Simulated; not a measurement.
# Dielectric response of SrGeO3 (001), SrO faces films

Wanted: ε of perovskite SrGeO3 (001), SrO faces by finite fields on slabs, and the band edges against the vacuum where run.

Main program and level: unnamed code; plane-wave DFT, PBEsol, built-in PAW.

Most raw output is cut from this account.

## (1) The structure

The cell holds 12 atoms: 3 Sr, 7 O and 2 Ge. Cell: a = 3.800 Å, b = 3.800 Å, c = 25.600 Å, α = 90.0°, β = 90.0°, γ = 90.0°. It derives from SrGeO3 (perovskite SrGeO3). Vacuum lies along c.

## (2) Relaxation, 12 atoms, units 2

The structure is relaxed first, because levels and dipoles at a surface follow the positions of the outer atoms.

File input.yaml:

```yaml
crystal:
  lattice:
    - [3.8, 0.0, 0.0]
    - [0.0, 3.8, 0.0]
    - [0.0, 0.0, 25.6]
  atoms:
    - { symbol: Sr, position: [0.0, 0.0, 0.3515625] }
    - { symbol: O, position: [0.5, 0.5, 0.3515625] }
    - { symbol: Ge, position: [0.5, 0.5, 0.42578125] }
    - { symbol: O, position: [0.0, 0.5, 0.42578125] }
    - { symbol: O, position: [0.5, 0.0, 0.42578125] }
    - { symbol: Sr, position: [0.0, 0.0, 0.5] }
    - { symbol: O, position: [0.5, 0.5, 0.5] }
    - { symbol: Ge, position: [0.5, 0.5, 0.57421875] }
    - { symbol: O, position: [0.0, 0.5, 0.57421875] }
    - { symbol: O, position: [0.5, 0.0, 0.57421875] }
    - { symbol: Sr, position: [0.0, 0.0, 0.6484375] }
    - { symbol: O, position: [0.5, 0.5, 0.6484375] }
kpoints:
  mp_grid: { grid: [10, 10, 1] }
hamiltonian:
  xc: pbesol
scf:
  occupations: { method: fermi_dirac, width: 0.03 }
  convergence: { dr2_threshold: 1.0e-09 }
efield:
  axis: 3
  dipole_correction: true
  ramp_position: 0.97
  ramp_width: 0.06
relax:
  f_tol: 0.003
  max_steps: 100
output:
  eigenvalues: true
  write_potential: true
  write_density: true
  volumetric_format: npy
```

The run is started by

```sh
$ dft run input.yaml --threads 4 --pin off --max-ram 12288MiB --backend cpu --events-out ev --progress --plain --runs-dir out
```

Wall time 2.4 min (4 threads of Arm Neoverse V1, shared host); peak memory 0.98 GiB; 9.4 min of CPU time.

The steps of the relaxation:

```tsv
step	energy less that of the first step (eV)	largest force component (eV/Å)
1	0.0000	1.3567
2	-0.1756	0.7947
3	-0.2305	0.4617
4	-0.2385	0.0228
5	-0.2385	0.0293
6	-0.2386	0.0048
7	-0.2387	0.0006
```

The run keeps the 8 symmetry operations that it works with, so distortions that break them were not tested.

The atoms that moved most (Å):

```tsv
atom	dx	dy	dz	length
Sr11	0.000	0.000	-0.152	0.152
Sr1	0.000	0.000	0.152	0.152
Ge3	0.000	0.000	-0.033	0.033
Ge8	0.000	0.000	0.033	0.033
O12	0.000	0.000	0.011	0.011
O2	0.000	0.000	-0.011	0.011
```

This step gave:

* gap on the k-mesh: 1.826 eV
* dipole along the normal: 1.77e-9 e·Å
* ionisation energy, upper face: 3.726 eV
* electron affinity, upper face: 1.900 eV

Running mean over 3.8 Å of the planar mean; the ramp of the sawtooth is left out. Electron's electrostatic potential energy less the Fermi level against z:

z (Å), electron's electrostatic potential energy less the Fermi level (eV) and a bar from the least value:
```
      3.0       2.77 ##############################
      3.5       2.77 ##############################
      4.0       2.77 ##############################
      4.5       2.77 ##############################
      5.0       2.76 ##############################
      5.5       2.75 ##############################
      6.0       2.69 ##############################
      6.5       2.39 #############################
      7.0       0.91 #########################
      7.5      -1.56 ##################
      8.0      -2.89 ###############
      8.5      -3.72 ############
      9.0      -5.50 ########
      9.5      -7.21 ###
     10.0      -7.73 #
     10.5      -8.03 #
     11.0      -8.28 
     11.5      -7.93 #
     12.0      -7.60 ##
     12.5      -7.46 ##
     13.0      -7.45 ##
     13.5      -7.56 ##
     14.0      -7.84 #
     14.5      -8.25 
     15.0      -8.12 
     15.5      -7.78 #
     16.0      -7.39 ##
     16.5      -5.92 ######
     17.0      -4.00 ############
     17.5      -3.03 ##############
     18.0      -1.95 #################
     18.5       0.43 ########################
     19.0       2.23 #############################
     19.5       2.66 ##############################
     20.0       2.74 ##############################
     20.5       2.76 ##############################
     21.0       2.77 ##############################
     21.5       2.77 ##############################
     22.0       2.77 ##############################
     22.5       2.77 ##############################
```

The relaxation took 7 steps and lowered the energy by 0.24 eV; the largest force on the free atoms ends at 6.2e-4 eV/Å.

The gap is 1.83 eV, with the valence edge 3.73 eV and the conduction edge 1.90 eV under the upper vacuum level.

## (3) Atoms held, 12 atoms, units 2, field 0.05 V/Å

A sawtooth potential applies the field, turning back in the middle of the vacuum. With the dipole correction the typed value is the field outside the slab. The induced dipole is small, so the SCF threshold is tight.

File input.yaml:

```yaml
crystal:
  lattice:
    - [3.8, 0.0, 0.0]
    - [0.0, 3.8, 0.0]
    - [0.0, 0.0, 25.6]
  atoms:
    - { symbol: Sr, position: [0.0, 0.0, 0.3574952682] }
    - { symbol: O, position: [0.5, 0.5, 0.3511382039] }
    - { symbol: Ge, position: [0.5, 0.5, 0.4244845553] }
    - { symbol: O, position: [0.0, 0.5, 0.4259096098] }
    - { symbol: O, position: [0.5, 0.0, 0.4259096098] }
    - { symbol: Sr, position: [0.0, 0.0, 0.5000000001] }
    - { symbol: O, position: [0.5, 0.5, 0.4999999999] }
    - { symbol: Ge, position: [0.5, 0.5, 0.5755154446] }
    - { symbol: O, position: [0.0, 0.5, 0.5740903903] }
    - { symbol: O, position: [0.5, 0.0, 0.5740903903] }
    - { symbol: Sr, position: [0.0, 0.0, 0.6425047316] }
    - { symbol: O, position: [0.5, 0.5, 0.6488617962] }
kpoints:
  mp_grid: { grid: [10, 10, 1] }
hamiltonian:
  xc: pbesol
scf:
  occupations: { method: fermi_dirac, width: 0.03 }
  convergence: { dr2_threshold: 1.0e-10 }
efield:
  axis: 3
  dipole_correction: true
  ramp_position: 0.97
  ramp_width: 0.06
  amplitude: 0.05
output:
  write_potential: true
  write_density: true
  volumetric_format: npy
```

The job ended after 28 s (4 threads; peak memory 1 GiB; 1.8 min of CPU time).

Numbers from this step:

| Property | Result |
| --- | --- |
| gap on the k-mesh | 1.823 eV |
| dipole along the normal | 0.03254 e·Å |

The dipole is 0.0325 e·Å, and the gap on the mesh 1.823 eV.

## (4) Atoms held, 12 atoms, units 2, field -0.05 V/Å

input.yaml: that of step 3 with these lines changed.

```diff
@@ -30,3 +30,3 @@
   ramp_width: 0.06
-  amplitude: 0.05
+  amplitude: -0.05
 output:
```

Run time: 29 s. Hardware: 4 threads; peak memory 1 GiB.

The dipole is -0.0325 e·Å, and the gap on the mesh 1.823 eV.

## (5) Response with the atoms held, 12 atoms, units 2

This step: plane-wave DFT, PBEsol, built-in PAW; response to a field along the normal, atoms held.

The two fields give this film's response with the atoms held: the electronic part.

This step gave:

| Item | Value |
| --- | --- |
| equivalent conductor thickness p/(ε₀AE) | 8.155 Å |
| distance between the outer atoms | 7.622 Å |
| thickness | 9.5 Å |

Local field over the applied field, running mean. From the potentials at -0.05 and 0.05 V/Å; running mean over 3.8 Å, taken twice. Local field over applied field against z:

z (Å), local field over applied field and a bar from the least value:
```
      4.5      0.975 ##############################
      5.0      0.959 #############################
      5.5      0.923 ############################
      6.0      0.872 ##########################
      6.5      0.808 #######################
      7.0      0.731 ####################
      7.5      0.643 #################
      8.0      0.549 #############
      8.5      0.458 ##########
      9.0      0.379 #######
      9.5      0.315 ####
     10.0      0.266 ##
     10.5      0.232 #
     11.0      0.212 
     11.5      0.203 
     12.0      0.202 
     12.5      0.203 
     13.0      0.203 
     13.5      0.202 
     14.0      0.203 
     14.5      0.209 
     15.0      0.227 #
     15.5      0.258 ##
     16.0      0.304 ####
     16.5      0.365 ######
     17.0      0.441 #########
     17.5      0.530 #############
     18.0      0.624 ################
     18.5      0.714 ####################
     19.0      0.794 #######################
     19.5      0.860 ##########################
     20.0      0.914 ############################
     20.5      0.953 #############################
     21.0      0.976 ##############################
```

The induced electron density oscillates, so the rows of the table below give means over windows of 1 Å about each position, cut where the curve ends. Its maxima inside the range that stand out by 2 % of the span (Å: e/Å³ per V/Å): 8.2: 0.00365, 9.2: 4.0e-4, 10.4: 8.3e-4, 11.1: -1.1e-4, 12.2: 0.00114, 12.9: 2.6e-4, 14.1: 0.00114, 14.8: 4.3e-4, 15.9: 9.7e-4, 16.6: 1.7e-4. Its minima: 9.0: -1.7e-4, 9.7: -9.7e-4, 10.8: -4.3e-4, 11.5: -0.00114, 12.7: -2.6e-4, 13.4: -0.00114, 14.5: 1.1e-4, 15.2: -8.3e-4, 16.4: -4.0e-4, 17.4: -0.00365.

Electrons, planar mean, per unit field. The induced electron density by z; means over each step:

z (Å), induced electron density (e/Å³ per V/Å) and a bar from the least value:
```
        5    0.00003 #############
        6    0.00018 ##############
        7    0.00098 ##################
        8    0.00301 ##############################
        9    0.00051 ################
       10   -0.00009 ############
       11   -0.00038 ###########
       12    0.00028 ##############
       13   -0.00033 ###########
       14    0.00035 ###############
       15   -0.00018 ############
       16    0.00032 ###############
       17   -0.00185 ##
       18   -0.00224 
       19   -0.00051 ##########
       20   -0.00009 ############
       21   -0.00001 #############
```

By hand: between -0.05 and 0.05 V/Å the dipole changes by 0.06508 e·Å, a slope of 0.6508 e·Å²/V. A perfect conductor of thickness t has p = ε₀AEt, so t = 180.95 × 0.6508 / 14.440 = 8.15 Å (e/ε₀ = 180.95 V·Å, A in Å²).

The induced dipole is that of a conductor 8.15 Å thick.

## (6) Field on, atoms free, 12 atoms, field 0.03 V/Å

This step: plane-wave DFT, PBEsol, built-in PAW.

Now the atoms may follow the field. A weak field makes forces of meV/Å to tens of meV/Å, so the force tolerance is set well below the usual one.

input.yaml: that of step 4 with these lines changed.

```diff
@@ -30,3 +30,6 @@
   ramp_width: 0.06
-  amplitude: -0.05
+  amplitude: 0.03
+relax:
+  f_tol: 0.0006
+  max_steps: 70
 output:
```

Elapsed: 82 s, on 4 threads; peak memory 0.92 GiB.

No atom moved by 0.005 Å in the relaxation.

This step gave:

- gap on the k-mesh: 1.825 eV
- dipole along the normal: 0.02355 e·Å

The relaxation took 6 steps and lowered the energy by 6.1e-5 eV; the largest force on the free atoms ends at 1.7e-4 eV/Å.

The dipole is 0.0235 e·Å, and the gap on the mesh 1.825 eV.

## (7) Field on, atoms free, 12 atoms, field -0.03 V/Å

The opposite sign, again from the field-free geometry; the difference of the two cancels what relaxes without a field.

input.yaml: that of step 6 with these lines changed.

```diff
@@ -30,3 +30,3 @@
   ramp_width: 0.06
-  amplitude: 0.03
+  amplitude: -0.03
 relax:
```

Run time: 85 s. Hardware: 4 threads; peak memory 0.92 GiB; 5.5 min of CPU time.

Hardly anything moved in the relaxation; the energy changed by under 0.2 meV an atom.

The relaxation took 6 steps and lowered the energy by 6.1e-5 eV; the largest force on the free atoms ends at 2.1e-4 eV/Å.

The dipole is -0.0235 e·Å, and the gap on the mesh 1.825 eV.

## (8) Response with the atoms relaxed, 12 atoms, units 2

This step: plane-wave DFT, PBEsol, built-in PAW; response to a field along the normal, atoms relaxed.

The two relaxed runs give the static response.

Numbers from this step:

```
equivalent conductor thickness p/(ε₀AE) : 9.836 Å
```

Local field over the applied field, running mean. From the potentials at -0.03 and 0.03 V/Å; running mean over 3.8 Å, taken twice. The local field over applied field by z:

```tsv
z (Å)	local field over applied field
5	0.978
6	0.861
7	0.667
8	0.448
9	0.202
10	0.0995
11	0.0590
12	0.0520
13	0.0655
14	0.0469
15	0.0711
16	0.119
17	0.305
18	0.539
19	0.750
20	0.930
21	0.982
```

The induced dipole is that of a conductor 9.84 Å thick.

## (9) Relaxation, 17 atoms, units 3

This step: plane-wave DFT, PBEsol, built-in PAW.

System of this step: SrGeO3 (001), SrO faces, 3 units. The cell holds 17 atoms: 4 Sr, 10 O and 3 Ge. Its edges and angles: a = 3.800 Å, b = 3.800 Å, c = 29.400 Å, α = 90.0°, β = 90.0°, γ = 90.0°. It derives from SrGeO3 (perovskite SrGeO3). Vacuum lies along c.

The next thickness, treated alike, so that differences show the interior and the faces cancel.

File input.yaml:

```yaml
crystal:
  lattice:
    - [3.8, 0.0, 0.0]
    - [0.0, 3.8, 0.0]
    - [0.0, 0.0, 29.4]
  atoms:
    - { symbol: Sr, position: [0.0, 0.0, 0.306122449] }
    - { symbol: O, position: [0.5, 0.5, 0.306122449] }
    - { symbol: Ge, position: [0.5, 0.5, 0.3707482993] }
    - { symbol: O, position: [0.0, 0.5, 0.3707482993] }
    - { symbol: O, position: [0.5, 0.0, 0.3707482993] }
    - { symbol: Sr, position: [0.0, 0.0, 0.4353741497] }
    - { symbol: O, position: [0.5, 0.5, 0.4353741497] }
    - { symbol: Ge, position: [0.5, 0.5, 0.5] }
    - { symbol: O, position: [0.0, 0.5, 0.5] }
    - { symbol: O, position: [0.5, 0.0, 0.5] }
    - { symbol: Sr, position: [0.0, 0.0, 0.5646258503] }
    - { symbol: O, position: [0.5, 0.5, 0.5646258503] }
    - { symbol: Ge, position: [0.5, 0.5, 0.6292517007] }
    - { symbol: O, position: [0.0, 0.5, 0.6292517007] }
    - { symbol: O, position: [0.5, 0.0, 0.6292517007] }
    - { symbol: Sr, position: [0.0, 0.0, 0.693877551] }
    - { symbol: O, position: [0.5, 0.5, 0.693877551] }
kpoints:
  mp_grid: { grid: [10, 10, 1] }
hamiltonian:
  xc: pbesol
scf:
  occupations: { method: fermi_dirac, width: 0.03 }
  convergence: { dr2_threshold: 1.0e-09 }
efield:
  axis: 3
  dipole_correction: true
  ramp_position: 0.97
  ramp_width: 0.06
relax:
  f_tol: 0.003
  max_steps: 100
output:
  eigenvalues: true
  write_potential: true
  write_density: true
  volumetric_format: npy
  elf: true
```

The job ended after 3.9 min (4 threads; peak memory 1.5 GiB; 15 min of CPU time).

The steps of the relaxation:

```tsv
step	energy less that of the first step (eV)	largest force component (eV/Å)
1	0.0000	1.3596
2	-0.1752	0.8427
3	-0.2378	0.5172
4	-0.2480	0.0353
5	-0.2483	0.0104
6	-0.2483	0.0004
```

Forces are held to the 8 operations that the run works with; a distortion that breaks them can't arise in this run.

The atoms that moved most (Å):

```tsv
atom	dx	dy	dz	length
Sr16	0.000	0.000	-0.153	0.153
Sr1	0.000	0.000	0.153	0.153
Ge13	0.000	0.000	0.040	0.040
Ge3	0.000	0.000	-0.040	0.040
Sr6	0.000	0.000	0.020	0.020
Sr11	0.000	0.000	-0.020	0.020
O17	0.000	0.000	0.015	0.015
O2	0.000	0.000	-0.015	0.015
```

The relaxation took 6 steps and lowered the energy by 0.25 eV; the largest force on the free atoms ends at 4.1e-4 eV/Å.

The gap is 1.23 eV, with the valence edge 3.64 eV and the conduction edge 2.40 eV under the upper vacuum level.

## (10) Single point, 17 atoms, units 3, field 0.05 V/Å

File input.yaml:

```yaml
crystal:
  lattice:
    - [3.8, 0.0, 0.0]
    - [0.0, 3.8, 0.0]
    - [0.0, 0.0, 29.4]
  atoms:
    - { symbol: Sr, position: [0.0, 0.0, 0.3113187706] }
    - { symbol: O, position: [0.5, 0.5, 0.305604101] }
    - { symbol: Ge, position: [0.5, 0.5, 0.3693820898] }
    - { symbol: O, position: [0.0, 0.5, 0.3708317476] }
    - { symbol: O, position: [0.5, 0.0, 0.3708317476] }
    - { symbol: Sr, position: [0.0, 0.0, 0.4360622587] }
    - { symbol: O, position: [0.5, 0.5, 0.4351799585] }
    - { symbol: Ge, position: [0.5, 0.5, 0.5] }
    - { symbol: O, position: [0.0, 0.5, 0.4999999998] }
    - { symbol: O, position: [0.5, 0.0, 0.4999999998] }
    - { symbol: Sr, position: [0.0, 0.0, 0.5639377414] }
    - { symbol: O, position: [0.5, 0.5, 0.5648200417] }
    - { symbol: Ge, position: [0.5, 0.5, 0.6306179103] }
    - { symbol: O, position: [0.0, 0.5, 0.6291682523] }
    - { symbol: O, position: [0.5, 0.0, 0.6291682523] }
    - { symbol: Sr, position: [0.0, 0.0, 0.6886812292] }
    - { symbol: O, position: [0.5, 0.5, 0.6943958995] }
kpoints:
  mp_grid: { grid: [10, 10, 1] }
hamiltonian:
  xc: pbesol
scf:
  occupations: { method: fermi_dirac, width: 0.03 }
  convergence: { dr2_threshold: 1.0e-10 }
efield:
  axis: 3
  dipole_correction: true
  ramp_position: 0.97
  ramp_width: 0.06
  amplitude: 0.05
output:
  write_potential: true
  write_density: true
  volumetric_format: npy
```

It took 50 s on 4 threads; peak memory 1.5 GiB.

The dipole is 0.0446 e·Å, and the gap on the mesh 1.233 eV.

## (11) Single point, 17 atoms, units 3, field -0.05 V/Å

input.yaml: that of step 10 with these lines changed.

```diff
@@ -35,3 +35,3 @@
   ramp_width: 0.06
-  amplitude: 0.05
+  amplitude: -0.05
 output:
```

Run time: 50 s. Hardware: 4 threads; peak memory 1.5 GiB.

The dipole is -0.0446 e·Å, and the gap on the mesh 1.233 eV.

## (12) Response with the atoms held, 17 atoms, units 3

This step: plane-wave DFT, PBEsol, built-in PAW; response to a field along the normal, atoms held.

Local field over the applied field, running mean. From the potentials at -0.05 and 0.05 V/Å; running mean over 3.8 Å, taken twice. Local field over applied field against z:

z (Å), local field over applied field and a bar from the least value:
```
        5      0.959 ##############################
        6      0.872 ###########################
        7      0.731 #####################
        8      0.549 ##############
        9      0.379 #######
       10      0.266 ###
       11      0.211 
       12      0.201 
       13      0.205 
       14      0.207 
       15      0.207 
       16      0.206 
       17      0.203 
       18      0.203 
       19      0.237 #
       20      0.326 #####
       21      0.476 ###########
       22      0.661 ##################
       23      0.822 #########################
       24      0.931 #############################
       25      0.954 ##############################
```

The induced dipole is that of a conductor 11.18 Å thick.

(Part 1 of 2 ends here.)

[Logs are printed without paths, hosts, clocks, repeated set-up lines and the standing remarks that a program may print on its own settings, such as how far it seeks lower states.]

[Hosts, paths, dates, database ids (printed as entryN), source tags and the programs' standing remarks are cut or masked in the printed files.]

[Maps of the electrostatic potential energy from the program leave out the sawtooth potential of an applied field or a dipole correction, so their vacuum need not be flat; planar profiles and work functions include it.]
